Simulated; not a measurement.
# Σ5 (310) boundary in bcc Mo: structure and resistance

How much does the Σ5 (310) boundary in bcc Mo reflect electrons?

Method: plane-wave DFT, PBE, PAW files; relaxation of a bicrystal slab with its lowest layers held; PAW set soft_1, in the first sound run; inputs show where later runs differ.

**1. Starting point**

The cell holds 20 atoms: 20 Mo. Cell: a = 5.219 Å, b = 3.147 Å, c = 30.308 Å, α = 90.0°, β = 90.0°, γ = 72.5°. It derives from Mo. built on the (3 1 0) plane; 1 overlapping atoms removed and the grains opened by 0.4 Å. Vacuum lies along c.

**2. Relaxing the bicrystal**

The boundary is built by mirroring the lower grain in the boundary plane and removing any atoms that overlap. A thin bicrystal slab is relaxed first, with the lowest layers held and the upper grain free to shift and open.

File input.yaml:

```yaml
crystal:
  lattice:
    - [5.2187091076, 0.0, 0.0]
    - [0.9488562014, 3.0005467684, 0.0]
    - [0.0, 0.0, 30.3082068143]
  atoms:
    - { symbol: Mo, position: [0.7999999999, 0.6000000001, 0.1649718187] }
    - { symbol: Mo, position: [0.1999999999, 0.9, 0.1978067794] }
    - { symbol: Mo, position: [0.5999999999, 0.2, 0.2306417401] }
    - { symbol: Mo, position: [1.0, 0.5, 0.2634767008] }
    - { symbol: Mo, position: [0.4, 0.8, 0.2963116615] }
    - { symbol: Mo, position: [0.8, 0.1, 0.3291466222] }
    - { symbol: Mo, position: [0.2, 0.4, 0.3619815829] }
    - { symbol: Mo, position: [0.6, 0.7, 0.3948165436] }
    - { symbol: Mo, position: [0.0, 0.0, 0.4276515043] }
    - { symbol: Mo, position: [0.6, 0.7, 0.4736842105] }
    - { symbol: Mo, position: [0.2, 0.4, 0.5065191712] }
    - { symbol: Mo, position: [0.8, 0.1, 0.5393541319] }
    - { symbol: Mo, position: [0.4, 0.8, 0.5721890926] }
    - { symbol: Mo, position: [1.0, 0.5, 0.6050240533] }
    - { symbol: Mo, position: [0.5999999999, 0.2, 0.637859014] }
    - { symbol: Mo, position: [0.1999999999, 0.9, 0.6706939747] }
    - { symbol: Mo, position: [0.7999999999, 0.6000000001, 0.7035289354] }
    - { symbol: Mo, position: [0.3999999999, 0.3000000001, 0.7363638961] }
    - { symbol: Mo, position: [0.9999999999, 1.0e-10, 0.7691988568] }
    - { symbol: Mo, position: [0.5999999999, 0.7000000001, 0.8020338175] }
kpoints:
  mp_grid: { grid: [8, 8, 1] }
hamiltonian:
  xc: pbe
  pseudopotentials: { kind: paw, paw: { folder: soft_1 } }
scf:
  occupations: { method: fermi_dirac, width: 0.1 }
relax:
  f_tol: 0.03
  max_steps: 80
  constraints: [{ sites: [0, 1, 2, 3] }]
```

Started as:

```console
dft run input.yaml --threads 4 --pin off --max-ram 15360MiB --backend cpu --events-out ev --progress --plain --runs-dir out
```

Numbers of over 12 decimals in the logs are rounded to 6 here.

Output:

```text
Engine: dft, aarch64-unknown-linux-gnu
Pseudopotentials: kind: paw
Pseudopotential: Mo, paw, valence charge 14, recommended cutoff 420 eV (normal), soft_1/Mo.paw
Functional definition: PBE
  parameter kappa = 0.804
  parameter beta = 0.066725
  exchange = pbe_x(kappa = kappa, mu = beta*pi^2/3)
  correlation = pbe_c(beta = beta)
Crystal: 20 atoms, lattice volume = 474.596 Å³
Basis set: ecut = 420 eV, 9333 PW (Γ), exchange–correlation on 72×48×432 points (8 copies of the dense FFT grid, shifted against one another)
Bands: 168, of which v1, the nominal top of the filled ones, is band 140 counted from 1 (139 counted from 0)
Symmetry: 2 space group operations
Space group: Cm (ITA 8), of the structure as read, at distance tolerance 7.8e-5 Å
k-points: 21 of 64 (time reversal used)
Non-local potential: Mo, projectors of the file, l = 0: 3, l = 1: 2, l = 2: 2, l = 3: 1
PAW form: soft (Blöchl's): semilocal exchange-correlation on the pseudo side does not see the compensation charge
PAW one-centre angular grid: Mo, 590 points (default); XC on 64 Gauss nodes
Initial density: superposition of atomic densities (neutral atoms: chi_scale 0, normalization atom)
Initial wavefunctions: pseudopotential atomic-orbital guess
Functional: x = pbe(κ = 0.804, μ = 0.219515), c = pbe(β = 0.066725)
SCF iter   1: F=—  HF=-99128.897721 eV  |F-HF|=—  |Δ(HF+E_count)|=         —  Δρ=8.96e-2  dr2=2.61e2  ethr=3.10e-3  ⟨swp⟩=7.8  Hψ=15582  notcnv=0
preconditioner: auto → LDOS  [metal: Δε(μ)=0.003 eV  Ē_g=4.406 eV  σ=0.100 eV  W_gap=0.01  n_scr=118 (ndim 8)  ℏωp=18.7 eV  f_vac=0.276  D(μ)=14.70/eV (n_scr^D=104)  β→1.0]
SCF iter   2: F=—  HF=-99123.627666 eV  |F-HF|=—  |Δ(HF+E_count)|=    5.27e0  Δρ=7.94e-2  dr2=3.84e2  ethr=3.10e-3  ⟨swp⟩=5.8  Hψ=10619  notcnv=0  defer=3
SCF iter   3: F=—  HF=-99112.923833 eV  |F-HF|=—  |Δ(HF+E_count)|=    1.07e1  Δρ=1.43e-2  dr2=6.57e0  ethr=3.10e-3  ⟨swp⟩=4.2  Hψ=8761  notcnv=0
SCF iter   4: F=—  HF=-99112.710386 eV  |F-HF|=—  |Δ(HF+E_count)|=   2.13e-1  Δρ=4.41e-3  dr2=1.44e-1  ethr=2.35e-3  ⟨swp⟩=2.3  Hψ=4469  notcnv=0
SCF iter   5: F=—  HF=-99112.678222 eV  |F-HF|=—  |Δ(HF+E_count)|=   3.22e-2  Δρ=1.62e-3  dr2=1.06e-1  ethr=5.13e-5  ⟨swp⟩=4.1  Hψ=8174  notcnv=0  defer=1
SCF iter   6: F=—  HF=-99112.677754 eV  |F-HF|=—  |Δ(HF+E_count)|=   4.67e-4  Δρ=7.97e-4  dr2=2.52e-2  ethr=3.79e-5  ⟨swp⟩=1.3  Hψ=3767  notcnv=0  defer=1
SCF iter   7: F=—  HF=-99112.677596 eV  |F-HF|=—  |Δ(HF+E_count)|=   1.58e-4  Δρ=2.06e-4  dr2=3.33e-4  ethr=9.00e-6  ⟨swp⟩=1.3  Hψ=3692  notcnv=0
SCF iter   8: F=—  HF=-99112.678458 eV  |F-HF|=—  |Δ(HF+E_count)|=   8.62e-4  Δρ=8.81e-5  dr2=1.92e-4  ethr=1.19e-7  ⟨swp⟩=3.1  Hψ=7274  notcnv=0
SCF iter   9: F=-99112.678437 eV  HF=-99112.678450 eV  |F-HF|=1.35e-5  |Δ(HF+E_count)|=   7.84e-6  Δρ=3.37e-5  dr2=2.11e-5  ethr=8.04e-9  ⟨swp⟩=3.6  Hψ=13479  notcnv=0
SCF 1 converged in 9 iterations: F = -99112.678437 eV  dr2 = 2.11e-5
  greatest PAW one-centre occupation: 0.999 electrons in one spin orbital (limit 2), on the Mo atom at site 12 (counted from 0), in its partial waves of l = 0
relax step   1: F+E_penalty+E_count = -99112.67843666 eV  Δ(F+E_penalty+E_count) = +0.000e0 eV  max|allowed force component| = 1.803e0 eV/Å  Δτ_max = 0.0000 Å  (9 SCF iters, dr2 threshold 2.25e-5 eV, accepted)
Initial density: handed on by an earlier stage of this run
Initial wavefunctions: those handed on with the density
iter 1 solved again at ethr=7.96e-4 eV; its pass at ethr=3.10e-3 eV (dr2=2.23e0 eV) is discarded
SCF iter   1: F=—  HF=-99113.237087 eV  |F-HF|=—  |Δ(HF+E_count)|=         —  Δρ=1.23e-2  dr2=2.41e0  ethr=7.96e-4  ⟨swp⟩=1.5  Hψ=11599  notcnv=0
eigensolver tolerance schedule calibrated: the retry pair's looser diagonalisation under-reported the residual by θ = 0.08 (0.13/decade); ethr = c·dr2/N_el runs at the constant in force after the calibration composes with the one it found (an armed cap, an earlier calibration), c = 5.9e-2
preconditioner: auto → LDOS  [metal: Δε(μ)=0.002 eV  Ē_g=3.883 eV  σ=0.100 eV  W_gap=0.01  n_scr=118 (ndim 8)  ℏωp=18.7 eV  f_vac=0.282  D(μ)=18.17/eV (n_scr^D=144)  β→1.0]
SCF iter   2: F=—  HF=-99113.158587 eV  |F-HF|=—  |Δ(HF+E_count)|=   7.85e-2  Δρ=4.89e-3  dr2=2.49e-1  ethr=5.11e-4  ⟨swp⟩=4.8  Hψ=6502  notcnv=0  defer=1
SCF iter   3: F=—  HF=-99113.128813 eV  |F-HF|=—  |Δ(HF+E_count)|=   2.98e-2  Δρ=2.02e-3  dr2=4.99e-2  ethr=5.27e-5  ⟨swp⟩=3.1  Hψ=7897  notcnv=0
SCF iter   4: F=—  HF=-99113.121362 eV  |F-HF|=—  |Δ(HF+E_count)|=   7.45e-3  Δρ=4.20e-4  dr2=1.97e-3  ethr=1.06e-5  ⟨swp⟩=2.9  Hψ=6375  notcnv=0
SCF iter   5: F=—  HF=-99113.121215 eV  |F-HF|=—  |Δ(HF+E_count)|=   1.47e-4  Δρ=1.16e-4  dr2=1.95e-4  ethr=4.17e-7  ⟨swp⟩=3.0  Hψ=6703  notcnv=0
SCF iter   6: F=-99113.121251 eV  HF=-99113.121249 eV  |F-HF|=2.33e-6  |Δ(HF+E_count)|=   3.38e-5  Δρ=4.32e-5  dr2=1.34e-5  ethr=2.12e-8  ⟨swp⟩=3.0  Hψ=13780  notcnv=0
SCF 2 converged in 6 iterations: F = -99113.121251 eV  dr2 = 1.34e-5
  greatest PAW one-centre occupation: 0.999 electrons in one spin orbital (limit 2), on the Mo atom at site 2 (counted from 0), in its partial waves of l = 0
relax step   2: F+E_penalty+E_count = -99113.12125108 eV  Δ(F+E_penalty+E_count) = -4.428e-1 eV  max|allowed force component| = 7.413e-1 eV/Å  Δτ_max = 0.1949 Å  (6 SCF iters, dr2 threshold 1.00e-4 eV, accepted)
iter 1 solved again at ethr=1.09e-3 eV; its pass at ethr=3.10e-3 eV (dr2=3.05e0 eV) is discarded
SCF iter   1: F=—  HF=-99113.249111 eV  |F-HF|=—  |Δ(HF+E_count)|=         —  Δρ=9.14e-3  dr2=2.85e0  ethr=1.09e-3  ⟨swp⟩=2.1  Hψ=10682  notcnv=0  defer=1
preconditioner: auto → LDOS  [metal: Δε(μ)=0.001 eV  Ē_g=3.890 eV  σ=0.100 eV  W_gap=0.00  n_scr=118 (ndim 8)  ℏωp=18.7 eV  f_vac=0.283  D(μ)=17.73/eV (n_scr^D=136)  β→1.0]
SCF iter   2: F=—  HF=-99113.197290 eV  |F-HF|=—  |Δ(HF+E_count)|=   5.18e-2  Δρ=3.27e-3  dr2=8.60e-2  ethr=1.02e-3  ⟨swp⟩=3.7  Hψ=4247  notcnv=0  defer=1
SCF iter   3: F=—  HF=-99113.185337 eV  |F-HF|=—  |Δ(HF+E_count)|=   1.20e-2  Δρ=1.78e-3  dr2=2.71e-2  ethr=3.07e-5  ⟨swp⟩=2.7  Hψ=7187  notcnv=0
SCF iter   4: F=—  HF=-99113.180392 eV  |F-HF|=—  |Δ(HF+E_count)|=   4.94e-3  Δρ=2.47e-4  dr2=3.66e-4  ethr=9.69e-6  ⟨swp⟩=2.5  Hψ=6314  notcnv=0
SCF iter   5: F=-99113.180294 eV  HF=-99113.180309 eV  |F-HF|=1.50e-5  |Δ(HF+E_count)|=   8.28e-5  Δρ=6.61e-5  dr2=3.19e-5  ethr=1.23e-8  ⟨swp⟩=3.4  Hψ=15795  notcnv=0
SCF 3 converged in 5 iterations: F = -99113.180294 eV  dr2 = 3.19e-5
relax step   3: F+E_penalty+E_count = -99113.18029442 eV  Δ(F+E_penalty+E_count) = -5.904e-2 eV  max|allowed force component| = 4.088e-1 eV/Å  Δτ_max = 0.1102 Å  (5 SCF iters, dr2 threshold 3.43e-5 eV, accepted)
[...]
relax step   4: F+E_penalty+E_count = -99113.20410615 eV  Δ(F+E_penalty+E_count) = -2.381e-2 eV  max|allowed force component| = 1.079e-1 eV/Å  Δτ_max = 0.0486 Å  (5 SCF iters, dr2 threshold 2.82e-5 eV, accepted)
[...]
relax step   5: F+E_penalty+E_count = -99113.20280273 eV  Δ(F+E_penalty+E_count) = +1.303e-3 eV  max|allowed force component| = 7.249e-2 eV/Å  Δτ_max = 0.0413 Å  (7 SCF iters, rejected (line search))
SCF iter   1: F=—  HF=-99113.208710 eV  |F-HF|=—  |Δ(HF+E_count)|=         —  Δρ=2.11e-3  dr2=2.27e-2  ethr=9.11e-5  ⟨swp⟩=2.0  Hψ=6083  notcnv=0
preconditioner: auto → LDOS  [metal: Δε(μ)=0.004 eV  Ē_g=3.891 eV  σ=0.100 eV  W_gap=0.01  n_scr=118 (ndim 8)  ℏωp=18.7 eV  f_vac=0.283  D(μ)=17.70/eV (n_scr^D=136)  β→1.0]
SCF iter   2: F=—  HF=-99113.207081 eV  |F-HF|=—  |Δ(HF+E_count)|=   1.63e-3  Δρ=7.61e-4  dr2=3.42e-3  ethr=8.11e-6  ⟨swp⟩=2.3  Hψ=6439  notcnv=0
SCF iter   3: F=—  HF=-99113.206228 eV  |F-HF|=—  |Δ(HF+E_count)|=   8.53e-4  Δρ=2.56e-4  dr2=4.15e-4  ethr=1.22e-6  ⟨swp⟩=2.4  Hψ=6198  notcnv=0
SCF iter   4: F=—  HF=-99113.206118 eV  |F-HF|=—  |Δ(HF+E_count)|=   1.10e-4  Δρ=4.84e-5  dr2=1.37e-5  ethr=1.48e-7  ⟨swp⟩=2.8  Hψ=6591  notcnv=0
SCF iter   5: F=—  HF=-99113.206906 eV  |F-HF|=—  |Δ(HF+E_count)|=   7.88e-4  Δρ=1.32e-5  dr2=1.51e-6  ethr=4.88e-9  ⟨swp⟩=2.5  Hψ=6508  notcnv=0
SCF iter   6: F=—  HF=-99113.206906 eV  |F-HF|=—  |Δ(HF+E_count)|=   1.07e-7  Δρ=4.91e-6  dr2=1.84e-7  ethr=5.40e-10  ⟨swp⟩=3.4  Hψ=7408  notcnv=0
SCF iter   7: F=-99113.206906 eV  HF=-99113.206906 eV  |F-HF|=3.52e-9  |Δ(HF+E_count)|=   1.09e-7  Δρ=1.92e-6  dr2=2.88e-8  ethr=3.57e-11  ⟨swp⟩=5.0  Hψ=11905  notcnv=0
SCF 6 converged in 7 iterations: F = -99113.206906 eV  dr2 = 2.88e-8
relax step   6: F+E_penalty+E_count = -99113.20690617 eV  Δ(F+E_penalty+E_count) = -2.800e-3 eV  max|allowed force component| = 9.379e-3 eV/Å  Δτ_max = 0.0206 Å  (7 SCF iters, accepted)
SCF converged after 7 iterations
Free energy (F): -99113.206906 eV
Harris-Foulkes:  -99113.206906 eV  (|F-HF|=3.52e-9)
Internal energy: -99112.625805 eV  (E = F + TS)
E sigma→0 (E₀):  -99112.916356 eV
Entropy (-TS):   -0.581101 eV (-29.055 meV/atom)
Fermi energy:    12.577925 eV
--- Per-component energies (eV) ---
  E_band       = -3440.050591
  E_kinetic    = 8429.519465
  E_local      = -259569.730904  (includes V_loc(G=0)·N_el)
  E_nonlocal   = 2972.840336
  E_hartree    = 126153.158582
  E_xc         = -3514.563044
  E_vxc        = -4380.545382  (∫ρ·V_xc dr)
  E_paw        = -64238.496045  (= ΣΔE_a)
  E_vpaw       = -3198.456943  (= ΣTr[D̂ρ^β])
  E_aug_tail   = 0.000968  (compensation charges beyond the density's cutoff)
  E_ewald      = 90654.644836
  E_smearing   = -0.581101  (= −TS)
  E_closure    = -0.000000  (closes the sum)
  Σ components = -99113.206906   (vs F -99113.206906, Δ=0.00e0)
--- Forces (eV/Å), atoms counted from 1 ---
  atom   1  Mo     0.31895930    -0.10086379     1.72946126
  atom   2  Mo    -0.48207297     0.15244486    -0.45482621
  atom   3  Mo     0.11453306    -0.03621853    -0.93030376
  atom   4  Mo     0.03844045    -0.01215594    -0.34860419
  atom   5  Mo     0.00349823    -0.00110624    -0.00019081
  atom   6  Mo    -0.00314845     0.00099563     0.00211752
  atom   7  Mo     0.00144338    -0.00045644    -0.00937885
  atom   8  Mo     0.00112930    -0.00035712    -0.00125785
  atom   9  Mo    -0.00443179     0.00140146     0.00807353
  atom  10  Mo     0.00331130    -0.00104712     0.00338236
  atom  11  Mo     0.00185249    -0.00058581    -0.00715997
  atom  12  Mo    -0.00077754     0.00024588     0.00321054
  atom  13  Mo     0.00915332    -0.00289453     0.00560298
  atom  14  Mo    -0.00343872     0.00108742    -0.00741132
  atom  15  Mo     0.00678117    -0.00214439     0.00903451
  atom  16  Mo    -0.00561891     0.00177686    -0.00268566
  atom  17  Mo     0.00397945    -0.00125841     0.00405319
  atom  18  Mo     0.00422310    -0.00133546     0.00195829
  atom  19  Mo    -0.00234710     0.00074222    -0.00203395
  atom  20  Mo    -0.00542573     0.00171577    -0.00312620
  max |Σ_I F_I| component: 8.46e-5 eV/Å
--- Relaxed structure (6 steps of the walk, 5 accepted, 0 SCFs on fresh bases) ---
  F+E_penalty+E_count = -99113.20690617 eV   max|allowed force component| = 9.379e-3 eV/Å
  atoms:
    - { symbol: Mo, position: [0.7999999999, 0.600000, 0.1649718187] }
    - { symbol: Mo, position: [0.1999999999, 0.900000, 0.1978067794] }
    - { symbol: Mo, position: [0.5999999999, 0.200000, 0.2306417401] }
    - { symbol: Mo, position: [1.0, 0.5, 0.2634767008] }
    - { symbol: Mo, position: [0.399556, 0.800222, 0.296057] }
    - { symbol: Mo, position: [0.801886, 0.099057, 0.329723] }
    - { symbol: Mo, position: [0.195908, 0.402046, 0.363040] }
    - { symbol: Mo, position: [0.595548, 0.702226, 0.392129] }
    - { symbol: Mo, position: [0.0080664, -0.0040332, 0.433648] }
    - { symbol: Mo, position: [0.596697, 0.701651, 0.475105] }
    - { symbol: Mo, position: [0.195978, 0.402011, 0.503891] }
    - { symbol: Mo, position: [0.799650, 0.100175, 0.537473] }
    - { symbol: Mo, position: [0.395020, 0.802490, 0.571145] }
    - { symbol: Mo, position: [0.997929, 0.501036, 0.603585] }
    - { symbol: Mo, position: [0.599900, 0.200050, 0.636375] }
    - { symbol: Mo, position: [0.202335, 0.898833, 0.670170] }
    - { symbol: Mo, position: [0.801437, 0.599281, 0.702541] }
    - { symbol: Mo, position: [0.398673, 0.300663, 0.736794] }
    - { symbol: Mo, position: [0.989437, 0.00528148, 0.769161] }
    - { symbol: Mo, position: [0.615964, 0.692018, 0.795309] }
```

It took 5.5 min on 4 threads of Arm Neoverse V1, shared host; peak memory 2.3 GiB; 22 min of CPU time.

Step by step:

```csv
step,energy less that of the first step (eV),largest force component (eV/Å)
1,0.0000,1.8034
2,-0.4428,0.7413
3,-0.5019,0.4088
4,-0.5257,0.1079
5,-0.5244,0.0725
6,-0.5285,0.0094
```

Relaxation step 5 was tried and not accepted.

Forces are held to the 2 operations that the run works with; a distortion that breaks them can't arise in this run.

The atoms that moved most (Å):

```csv
atom,dx,dy,dz,length
Mo20,0.076,-0.024,-0.204,0.219
Mo9,0.038,-0.012,0.182,0.186
Mo8,-0.021,0.007,-0.081,0.084
Mo11,-0.019,0.006,-0.080,0.082
Mo12,-0.002,0.001,-0.057,0.057
Mo19,-0.050,0.016,-0.001,0.053
Mo10,-0.016,0.005,0.043,0.046
Mo15,0.000,0.000,-0.045,0.045
```

This step gave:

```
free energy             : -99113.2069 eV
energy at zero smearing : -99112.9164 eV
Fermi energy            : 12.58 eV
```

The largest force component on a free atom ends at 0.0094 eV/Å, under the tolerance of 0.03, after 6 steps.

[end of part 1 of 3]

[Logs are printed without paths, hosts, clocks, repeated set-up lines and the standing remarks that a program may print on its own settings, such as how far it seeks lower states.]

[Hosts, paths, dates, database ids (printed as entryN), source tags and the programs' standing remarks are cut or masked in the printed files.]
